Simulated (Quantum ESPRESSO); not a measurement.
# λ and ρ(T) of TiC (Fm-3m) from pw.x, ph.x and EPW, part 2 of 5

How strongly do phonons scatter the electrons of TiC (Fm-3m), and how dense must the meshes be?

Quantum ESPRESSO 7.5; DFT LDA, scalar-relativistic, plane waves, PseudoDojo 0.4.1 norm-conserving pseudopotentials.

So far. Step 2 (Relaxation): The volume ends at 9.684 Å³ an atom, -3.8 % from the start. Step 3 (Ground state): The Fermi level lies at 15.26 eV and the pressure is -0.026 GPa.

## 4. Phonons on the coarse mesh

ph.x gives the dynamical matrices and the changes of the potential on a coarse q mesh, which EPW interpolates.

The input, ph.in:

```
phonons
&inputph
   prefix = 'x'
   outdir = './tmp'
   tr2_ph = 1.0d-14
   fildyn = 'x.dyn'
   fildvscf = 'dvscf'
   ldisp = .true.
   nq1 = 3
   nq2 = 3
   nq3 = 3
   alpha_mix(1) = 0.5
   amass(1) = 47.867
   amass(2) = 12.011
/
```

The run is started by

```
$ OMP_NUM_THREADS=1 mpirun -n 8 ph.x -nk 8 -in ph.in > ph.out
```

Output:

```text
[banner, memory and clock lines left out]
Program PHONON v.7.5

     ./tmp/x.save/

     IMPORTANT: XC functional enforced from input :
     Exchange-correlation= PW
                           (   1   4   0   0   0   0   0)
     Any further DFT definition will be discarded
     Please, verify this is what you really want

     G-vector sticks info

     Reading collected, re-writing distributed wavefunctions in ./tmp/

     Dynamical matrices for ( 3, 3, 3)  uniform grid of q-points
     (   4 q-points):
       N         xq(1)         xq(2)         xq(3)
       1   0.000000000   0.000000000   0.000000000
       2   0.235702260   0.235702260  -0.235702260
       3   0.471404521   0.000000000  -0.000000000
       4  -0.000000000  -0.471404521   0.471404521

     Number and degeneracy of irreps per q-point
       N         xq(1)         xq(2)         xq(3)   N irreps
       1   0.000000000   0.000000000   0.000000000       2
        3   3
       2   0.235702260   0.235702260  -0.235702260       4
        1   1   2   2
       3   0.471404521   0.000000000  -0.000000000       4
        1   1   2   2
       4  -0.000000000  -0.471404521   0.471404521       6
     No degeneracy

     Saving dvscf to file. Distribute only q points, not irreducible representations.

     Calculation of q =    0.0000000   0.0000000   0.0000000

     phonons

     bravais-lattice index     =            0
     lattice parameter (alat)  =       5.6963  a.u.
     unit-cell volume          =     130.6955 (a.u.)^3
     number of atoms/cell      =            2
     number of atomic types    =            2
     kinetic-energy cut-off    =      84.0000  Ry
     charge density cut-off    =     336.0000  Ry
     convergence threshold     =      1.0E-14
     beta                      =       0.5000
     number of iterations used =            4
     Exchange-correlation= PW
                           (   1   4   0   0   0   0   0)

     celldm(1)=    5.69629  celldm(2)=    0.00000  celldm(3)=    0.00000
     celldm(4)=    0.00000  celldm(5)=    0.00000  celldm(6)=    0.00000

     crystal axes: (cart. coord. in units of alat)
               a(1) = (  0.0000  0.7071  0.7071 )
               a(2) = (  0.7071  0.0000  0.7071 )
               a(3) = (  0.7071  0.7071  0.0000 )

     reciprocal axes: (cart. coord. in units 2 pi/alat)
               b(1) = ( -0.7071  0.7071  0.7071 )
               b(2) = (  0.7071 -0.7071  0.7071 )
               b(3) = (  0.7071  0.7071 -0.7071 )

     Atoms inside the unit cell:

     Cartesian axes

     site n.  atom      mass           positions (alat units)
        1  Ti     47.8670   tau(    1) = (    0.00000    0.00000    0.00000  )
        2  C      12.0110   tau(    2) = (    0.70711    0.70711    0.70711  )

     Computing dynamical matrix for
                    q = (   0.0000000   0.0000000   0.0000000 )

     49 Sym.Ops. (with q -> -q+G )

     G cutoff =  276.1616  (  13635 G-vectors)     FFT grid: ( 36, 36, 36)

     number of k points=    35  Marzari-Vanderbilt smearing, width (Ry)=  0.0200

     PseudoPot. # 1 for Ti read from file:
     ./pseudo/Ti.upf
     Pseudo is Norm-conserving + core correction, Zval = 12.0
     Using radial grid of 1568 points,  6 beta functions with:
                l(1) =   0
                l(2) =   0
                l(3) =   1
                l(4) =   1
                l(5) =   2
                l(6) =   2

     PseudoPot. # 2 for C  read from file:
     ./pseudo/C.upf
     Pseudo is Norm-conserving + core correction, Zval =  4.0
     Using radial grid of 1234 points,  4 beta functions with:
                l(1) =   0
                l(2) =   0
                l(3) =   1
                l(4) =   1

     Mode symmetry, O_h (m-3m)  point group:

     Atomic displacements:
     There are    2 irreducible representations

     Representation     1      3 modes -  To be done

     Representation     2      3 modes -  To be done

     Alpha used in Ewald sum =   2.8000

     Representation #   1 modes #   1   2   3

     Self-consistent Calculation

     Pert. #  1: Fermi energy shift (Ry) =     1.8956E-25    -9.4040E-38
     Pert. #  2: Fermi energy shift (Ry) =     9.4781E-26     6.5828E-37
     Pert. #  3: Fermi energy shift (Ry) =     9.4781E-26     1.2539E-37

      thresh= 1.000E-02 alpha_mix =  0.500 |ddv_scf|^2 =  2.032E-07

     Pert. #  1: Fermi energy shift (Ry) =    -6.0315E-26    -1.9592E-39
     Pert. #  2: Fermi energy shift (Ry) =    -2.8542E-25    -1.7632E-38
     Pert. #  3: Fermi energy shift (Ry) =    -2.0787E-25     1.9592E-39

      thresh= 4.508E-05 alpha_mix =  0.500 |ddv_scf|^2 =  7.883E-09

     Pert. #  1: Fermi energy shift (Ry) =     7.0009E-26     2.4489E-40
     Pert. #  2: Fermi energy shift (Ry) =     6.4085E-26     1.4694E-39
     Pert. #  3: Fermi energy shift (Ry) =    -3.0158E-26     1.2245E-40

      thresh= 8.879E-06 alpha_mix =  0.500 |ddv_scf|^2 =  2.437E-10

     Pert. #  1: Fermi energy shift (Ry) =    -6.4623E-27     7.6530E-41
     Pert. #  2: Fermi energy shift (Ry) =    -4.3082E-27     9.9488E-41
     Pert. #  3: Fermi energy shift (Ry) =     2.2618E-26    -2.2959E-40

      thresh= 1.561E-06 alpha_mix =  0.500 |ddv_scf|^2 =  1.786E-11

     Pert. #  1: Fermi energy shift (Ry) =    -7.5394E-26     7.6530E-42
     Pert. #  2: Fermi energy shift (Ry) =     1.5617E-25    -6.8877E-41
     Pert. #  3: Fermi energy shift (Ry) =    -2.4234E-26    -3.8265E-41

      thresh= 4.227E-07 alpha_mix =  0.500 |ddv_scf|^2 =  5.858E-14

     Pert. #  1: Fermi energy shift (Ry) =    -9.8012E-26     1.9132E-41
[...]
thresh= 2.420E-08 alpha_mix =  0.500 |ddv_scf|^2 =  3.927E-16

     End of self-consistent calculation

     Convergence has been achieved

     Representation #   2 modes #   4   5   6

     Self-consistent Calculation

[...]
thresh= 1.000E-02 alpha_mix =  0.500 |ddv_scf|^2 =  4.583E-06

[...]
thresh= 2.141E-04 alpha_mix =  0.500 |ddv_scf|^2 =  2.737E-08

[...]
thresh= 1.655E-05 alpha_mix =  0.500 |ddv_scf|^2 =  3.076E-09

[...]
Pert. #  2: Fermi energy shift (Ry) =     1.5510E-25     6.1224E-40
     Pert. #  3: Fermi energy shift (Ry) =    -1.5294E-25     1.1020E-39

      thresh= 5.546E-06 alpha_mix =  0.500 |ddv_scf|^2 =  1.696E-11

     Pert. #  1: Fermi energy shift (Ry) =    -9.4781E-26    -1.1479E-41
     Pert. #  2: Fermi energy shift (Ry) =     2.1541E-27    -7.6530E-42
     Pert. #  3: Fermi energy shift (Ry) =    -1.3356E-25    -7.6530E-42

      thresh= 4.118E-07 alpha_mix =  0.500 |ddv_scf|^2 =  6.768E-13

[...]
reciprocal axes: (cart. coord. in units 2 pi/alat)
               b(1) = ( -0.707107  0.707107  0.707107 )
               b(2) = (  0.707107 -0.707107  0.707107 )
               b(3) = (  0.707107  0.707107 -0.707107 )

     PseudoPot. # 1 for Ti read from file:
     ./pseudo/Ti.upf
     Pseudo is Norm-conserving + core correction, Zval = 12.0
     Using radial grid of 1568 points,  6 beta functions with:
                l(1) =   0
                l(2) =   0
                l(3) =   1
                l(4) =   1
                l(5) =   2
                l(6) =   2

     PseudoPot. # 2 for C  read from file:
     ./pseudo/C.upf
     Pseudo is Norm-conserving + core correction, Zval =  4.0
     Using radial grid of 1234 points,  4 beta functions with:
[...]
atomic species   valence    mass     pseudopotential
     Ti               12.00    47.86700     Ti( 1.00)
     C                 4.00    12.01100     C ( 1.00)

     48 Sym. Ops., with inversion, found

   Cartesian axes

     site n.     atom                  positions (alat units)
         1        Ti     tau(   1) = (   0.0000000   0.0000000   0.0000000  )
         2        C      tau(   2) = (   0.7071068   0.7071068   0.7071068  )

     number of k points=   450  Marzari-Vanderbilt smearing, width (Ry)=  0.0200

     Number of k-points >= 100: set verbosity='high' to print them.

     Dense  grid:    13635 G-vectors     FFT dimensions: (  36,  36,  36)

     The potential is recalculated from file :
     ./tmp/_ph0/x.q_4/x.save/charge-density

     Starting wfcs are   14 atomic wfcs

     Band Structure Calculation
     Davidson diagonalization with overlap

     ethr =  6.25E-11,  avg # of iterations = 15.8

     End of band structure calculation

     Number of k-points >= 100: set verbosity='high' to print the bands.

     the Fermi energy is    15.2581 ev

     Writing config to output data dir ./tmp/_ph0/x.q_4/x.save/ :
     XML data file

     phonons

     bravais-lattice index     =            0
     lattice parameter (alat)  =       5.6963  a.u.
     unit-cell volume          =     130.6955 (a.u.)^3
     number of atoms/cell      =            2
     number of atomic types    =            2
     kinetic-energy cut-off    =      84.0000  Ry
     charge density cut-off    =     336.0000  Ry
     convergence threshold     =      1.0E-14
     beta                      =       0.5000
     number of iterations used =            4
     Exchange-correlation= PW
                           (   1   4   0   0   0   0   0)

     celldm(1)=    5.69629  celldm(2)=    0.00000  celldm(3)=    0.00000
     celldm(4)=    0.00000  celldm(5)=    0.00000  celldm(6)=    0.00000

     crystal axes: (cart. coord. in units of alat)
               a(1) = (  0.0000  0.7071  0.7071 )
               a(2) = (  0.7071  0.0000  0.7071 )
               a(3) = (  0.7071  0.7071  0.0000 )

     reciprocal axes: (cart. coord. in units 2 pi/alat)
               b(1) = ( -0.7071  0.7071  0.7071 )
               b(2) = (  0.7071 -0.7071  0.7071 )
               b(3) = (  0.7071  0.7071 -0.7071 )

     Atoms inside the unit cell:

     Cartesian axes

     site n.  atom      mass           positions (alat units)
        1  Ti     47.8670   tau(    1) = (    0.00000    0.00000    0.00000  )
        2  C      12.0110   tau(    2) = (    0.70711    0.70711    0.70711  )

     Computing dynamical matrix for
                    q = (  -0.0000000  -0.4714045   0.4714045 )

      4 Sym.Ops. (no q -> -q+G )

     G cutoff =  276.1616  (  13635 G-vectors)     FFT grid: ( 36, 36, 36)

     number of k points=   450  Marzari-Vanderbilt smearing, width (Ry)=  0.0200

     PseudoPot. # 1 for Ti read from file:
     ./pseudo/Ti.upf
     Pseudo is Norm-conserving + core correction, Zval = 12.0
     Using radial grid of 1568 points,  6 beta functions with:
[...]
l(3) =   1
                l(4) =   1
                l(5) =   2
                l(6) =   2

     PseudoPot. # 2 for C  read from file:
     ./pseudo/C.upf
     Pseudo is Norm-conserving + core correction, Zval =  4.0
     Using radial grid of 1234 points,  4 beta functions with:
                l(1) =   0
                l(2) =   0
                l(3) =   1
                l(4) =   1

     Mode symmetry, C_2v (mm2)  point group:

     Atomic displacements:
     There are    6 irreducible representations

     Representation     1      1 modes -  To be done

     Representation     2      1 modes -  To be done

     Representation     3      1 modes -  To be done

     Representation     4      1 modes -  To be done

     Representation     5      1 modes -  To be done

     Representation     6      1 modes -  To be done

     Alpha used in Ewald sum =   2.8000

     Representation #   1 mode #   1

     Self-consistent Calculation

[...]
End of self-consistent calculation

     Convergence has been achieved

     Representation #   2 mode #   2

     Self-consistent Calculation

[...]
End of self-consistent calculation

     Convergence has been achieved

     Representation #   3 mode #   3

     Self-consistent Calculation

[...]
End of self-consistent calculation

     Convergence has been achieved

     Representation #   4 mode #   4

     Self-consistent Calculation

[...]
End of self-consistent calculation

     Convergence has been achieved

     Representation #   5 mode #   5

     Self-consistent Calculation

[...]
End of self-consistent calculation

     Convergence has been achieved

     Representation #   6 mode #   6

     Self-consistent Calculation

      thresh= 1.000E-02 alpha_mix =  0.500 |ddv_scf|^2 =  2.128E-04

      thresh= 1.459E-03 alpha_mix =  0.500 |ddv_scf|^2 =  1.524E-05

      thresh= 3.904E-04 alpha_mix =  0.500 |ddv_scf|^2 =  6.759E-08

      thresh= 2.600E-05 alpha_mix =  0.500 |ddv_scf|^2 =  2.237E-09

      thresh= 4.730E-06 alpha_mix =  0.500 |ddv_scf|^2 =  2.605E-11

      thresh= 5.104E-07 alpha_mix =  0.500 |ddv_scf|^2 =  2.507E-12

      thresh= 1.583E-07 alpha_mix =  0.500 |ddv_scf|^2 =  3.254E-14

      thresh= 1.804E-08 alpha_mix =  0.500 |ddv_scf|^2 =  2.566E-16

     End of self-consistent calculation

     Convergence has been achieved

     Number of q in the star =   12
     List of q in the star:
          1  -0.000000000  -0.471404521   0.471404521
          2  -0.000000000   0.471404521   0.471404521
          3  -0.000000000  -0.471404521  -0.471404521
          4   0.471404521   0.471404521  -0.000000000
          5  -0.471404521   0.471404521   0.000000000
          6   0.471404521  -0.471404521   0.000000000
          7  -0.471404521  -0.471404521  -0.000000000
          8   0.000000000   0.471404521  -0.471404521
          9   0.471404521  -0.000000000  -0.471404521
         10   0.471404521  -0.000000000   0.471404521
         11  -0.471404521   0.000000000  -0.471404521
         12  -0.471404521  -0.000000000   0.471404521

     Diagonalizing the dynamical matrix

     q = (   -0.000000000  -0.471404521   0.471404521 )

 **************************************************************************
     freq (    1) =       8.975394 [THz] =     299.386932 [cm-1]
     freq (    2) =      10.302605 [THz] =     343.657902 [cm-1]
     freq (    3) =      12.154981 [THz] =     405.446508 [cm-1]
     freq (    4) =      17.826286 [THz] =     594.620899 [cm-1]
     freq (    5) =      18.410376 [THz] =     614.104055 [cm-1]
     freq (    6) =      20.758881 [THz] =     692.441728 [cm-1]
 **************************************************************************

     Mode symmetry, C_2v (mm2)  point group:

     freq (   1-   1) =        299.4  [cm-1]   --> B_1  D_3  S_3
     freq (   2-   2) =        343.7  [cm-1]   --> B_2  D_4  S_4
     freq (   3-   3) =        405.4  [cm-1]   --> A_1  D_1  S_1
     freq (   4-   4) =        594.6  [cm-1]   --> B_1  D_3  S_3
     freq (   5-   5) =        614.1  [cm-1]   --> B_2  D_4  S_4
     freq (   6-   6) =        692.4  [cm-1]   --> A_1  D_1  S_1
```

Elapsed: 6.8 min, on 8 MPI ranks of Arm Neoverse V1, shared host.

Numbers from this step:

```yaml
lowest_frequency_off_the_zone_centre: 242.4 cm⁻¹
largest_magnitude_of_the_acoustic_modes_at_the_zone_centre_before_the_sum_rule: 5.366 cm⁻¹
```

Frequencies at the irreducible wavevectors:

```tsv
q1	q2	q3	star	mode 1 (cm⁻¹)	mode 2 (cm⁻¹)	mode 3 (cm⁻¹)	mode 4 (cm⁻¹)	mode 5 (cm⁻¹)	mode 6 (cm⁻¹)
0	0	0	1	-5.4	-5.4	-5.4	557.5	557.5	557.5
0	0	0.3333	8	242.4	242.4	397.2	583.9	583.9	722.6
0	0.3333	0.3333	6	264.9	264.9	359.2	541.5	541.5	648.7
0	0.3333	-0.3333	12	299.4	343.7	405.4	594.6	614.1	692.4
```

The lowest mode off the zone centre lies at 242 cm⁻¹ and the highest of all solved modes at 723 cm⁻¹, so the solved wavevectors are stable. The acoustic modes at the centre lie within 5.4 cm⁻¹ of zero before the sum rule is imposed.

## 5. Bands for the check

Bands on a path serve later as the test of the Wannier interpolation; inside the frozen window, points that lie on the coarse mesh match by construction, and those between them test it.

The input, bands.in:

```
&control
   calculation = 'bands'
   prefix = 'x'
   outdir = './tmp'
   pseudo_dir = './pseudo'
   verbosity = 'high'
/
&system
   ibrav = 0
   nat = 2
   ntyp = 2
   ecutwfc = 84.0
   occupations = 'smearing'
   smearing = 'mv'
   degauss = 0.02
   nbnd = 41
/
&electrons
   conv_thr = 1.0d-10
/
ATOMIC_SPECIES
 Ti     47.8670  Ti.upf
 C      12.0110  C.upf
CELL_PARAMETERS angstrom
     0.000000000    2.131464100    2.131464100
     2.131464100    0.000000000    2.131464100
     2.131464100    2.131464100    0.000000000
ATOMIC_POSITIONS crystal
 Ti     0.000000000   0.000000000   0.000000000
 C      0.500000000   0.500000000   0.500000000
K_POINTS crystal
41
 0.37500000 0.37500000 0.75000000 0.02439024
 0.34821429 0.34821429 0.69642857 0.02439024
 0.32142857 0.32142857 0.64285714 0.02439024
 0.29464286 0.29464286 0.58928571 0.02439024
[the list of k-points goes on]
```

The run is started by

```
$ OMP_NUM_THREADS=1 mpirun -n 8 pw.x -nk 8 -in bands.in > bands.out
```

Output:

```text
[banner, memory and clock lines left out]
[...]
number of Kohn-Sham states=           41
```

The job ended after 6.5 s (8 MPI ranks; 51 s of CPU time).

## 6. States on the coarse mesh

Wannier functions need the states on a full uniform k mesh, and the couplings need it to be a multiple of the q mesh.

The input, nscf.in:

```
&control
   calculation = 'nscf'
   prefix = 'x'
   outdir = './tmp'
   pseudo_dir = './pseudo'
   verbosity = 'high'
/
&system
   ibrav = 0
   nat = 2
   ntyp = 2
   ecutwfc = 84.0
   occupations = 'smearing'
   smearing = 'mv'
   degauss = 0.02
   nbnd = 41
/
&electrons
   conv_thr = 1.0d-11
/
ATOMIC_SPECIES
 Ti     47.8670  Ti.upf
 C      12.0110  C.upf
CELL_PARAMETERS angstrom
     0.000000000    2.131464100    2.131464100
     2.131464100    0.000000000    2.131464100
     2.131464100    2.131464100    0.000000000
ATOMIC_POSITIONS crystal
 Ti     0.000000000   0.000000000   0.000000000
 C      0.500000000   0.500000000   0.500000000
K_POINTS crystal
729
 0.00000000 0.00000000 0.00000000 0.00137174
 0.00000000 0.00000000 0.11111111 0.00137174
 0.00000000 0.00000000 0.22222222 0.00137174
 0.00000000 0.00000000 0.33333333 0.00137174
[the list of k-points goes on]
```

The run is started by

```
$ OMP_NUM_THREADS=1 mpirun -n 8 pw.x -nk 8 -in nscf.in > nscf.out
```

Output:

```text
[banner, memory and clock lines left out]
[...]
number of Kohn-Sham states=           41
     the Fermi energy is    15.2581 ev
```

Wall time 91 s (8 MPI ranks); 12 min of CPU time.

[end of part 2 of 5]

[The logs of pw.x and epw.x are selected lines.]

[Logs are printed without paths, hosts, clocks, repeated set-up lines and the standing remarks that a program may print on its own settings, such as how far it seeks lower states.]

[Hosts, paths, dates, database ids (printed as entryN), source tags and the programs' standing remarks are cut or masked in the printed files.]
